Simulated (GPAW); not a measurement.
Records of electronic-structure calculations.

```xyz
11
Lattice="9.000 0.000 0.000 0.000 9.000 0.000 0.000 0.000 27.864" Properties=species:S:1:pos:R:3 subject="Ballistic transport through a Ga chain with one Al atom in line, cheap and dear" method="GPAW LCAO, PAW setups; Landauer transmission from Green's functions with principal layers (ASE), zero bias (and 1 further level or step)" program="GPAW 26.7.0" settings_of_one_run="DZP basis, PBE, grid spacing 0.2 Å, smearing width 0.1 eV, energies (-3, 3, 0.075) eV, broadening 0.0001 eV, 1×1×3 SCF mesh, 15 k-points along the leads, period 7.65 Å, temperature 300 K, bias (0.1, 0.2, 0.5, 1, 1.5, 2) V" cost="6 runs, 4.5 min in all on 1 thread of Arm Neoverse N1, shared host (the runs of this entry)" notes="The geometry was built from estimated bond lengths and not relaxed, so the numbers describe this model structure. The run had no spin polarisation, so a magnetic state, which chains and small molecules with open shells often have, wasn’t tested. The currents use the zero-bias T(E) throughout, which holds only while the bias is small against the distance to the nearest feature." conductance="2.87 G₀" transmission_at_the_fermi_level_mean_of_the_spins="2.87" thermopower="about 0 (under 1.5 μV/K)"
Ga    4.500    4.500    1.275
Ga    4.500    4.500    3.825
Ga    4.500    4.500    6.375
Ga    4.500    4.500    8.925
Ga    4.500    4.500   11.475
Al    4.500    4.500   13.932
Ga    4.500    4.500   16.389
Ga    4.500    4.500   18.939
Ga    4.500    4.500   21.489
Ga    4.500    4.500   24.039
Ga    4.500    4.500   26.589
```

[Logs are printed without paths, hosts, clocks, repeated set-up lines and the standing remarks that a program may print on its own settings, such as how far it seeks lower states.]

[Hosts, paths, dates, database ids (printed as entryN), source tags and the programs' standing remarks are cut or masked in the printed files.]
